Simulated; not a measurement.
Computed results, one entry a study.

```cif
data_agf
_symmetry_space_group_name_H-M 'P6_3/mmc'
_symmetry_Int_Tables_number 194
_cell_length_a 4.0139
_cell_length_b 4.0139
_cell_length_c 4.7092
_cell_angle_alpha 90.000
_cell_angle_beta 90.000
_cell_angle_gamma 120.000
_cell_volume 65.71
loop_
_atom_site_label
_atom_site_type_symbol
_atom_site_symmetry_multiplicity
_atom_site_Wyckoff_symbol
_atom_site_fract_x
_atom_site_fract_y
_atom_site_fract_z
_atom_site_occupancy
Ag1 Ag 2 d 0.33333 0.66667 0.75000 1
F1 F 2 c 0.33333 0.66667 0.25000 1
_calc_subject 'AgF (model cell, started as wurtzite): phonons and vibrational spectra'
_calc_method 'DFT LDA, scalar-relativistic, plane waves, PAW'
_calc_program 'unnamed code'
_calc_settings_of_one_run 'cutoff 420 eV, 12×12×8 k-mesh, 2×2×2 q-mesh, Methfessel-Paxton occupations, smearing width 0.15 eV'
_calc_cost '2 runs, 13 min in all on 4 threads of Arm Neoverse N1, shared host (the runs of this entry)'
_calc_notes 'The structure was built from a prototype and need not be the compound’s stable phase. The program’s warnings: phonon interpolation lacks quadrupole term and vibrations at or below zero. The relaxed cell left the space group of the starting entry, even within 0.1 Å, so it may not be the phase that the entry, or a measurement on it, describes. With no gap, or one that is small against the smearing, the frequencies hang on the k mesh and the smearing, most of all near Kohn anomalies. A semilocal functional can close a gap that the real compound would have, so the metallic treatment may be an artefact of the level. The starting cell was built on a prototype and not taken from a measurement, so the phase need not exist. The q mesh stands for a supercell only 8.0 Å across, so branches between the solved wavevectors are rough. These are harmonic frequencies at zero temperature: anharmonic shifts, linewidths and thermal expansion are left out.'
_calc_space_group_within_0p01_a 'P6_3/mmc'
_calc_volume_per_atom '16.4 Å³'
_calc_electronic_character 'no gap on this mesh'
_calc_highest_optical_mode_at_the_zone_centre_no_lo_to_term '281 cm⁻¹'
_calc_lowest_optical_zone_centre_mode '-44.9 cm⁻¹'
_calc_lowest_mode_on_the_q_mesh_acoustic_modes_at_gamma_apart '-44.9 cm⁻¹'
_calc_highest_frequency_on_the_path_or_at_a_solved_wavevector '282 cm⁻¹'
_calc_imaginary_modes_on_the_2x2x2_q_mesh 'yes'
```

[Logs are printed without paths, hosts, clocks, repeated set-up lines and the standing remarks that a program may print on its own settings, such as how far it seeks lower states.]

[Hosts, paths, dates, database ids (printed as entryN), source tags and the programs' standing remarks are cut or masked in the printed files.]
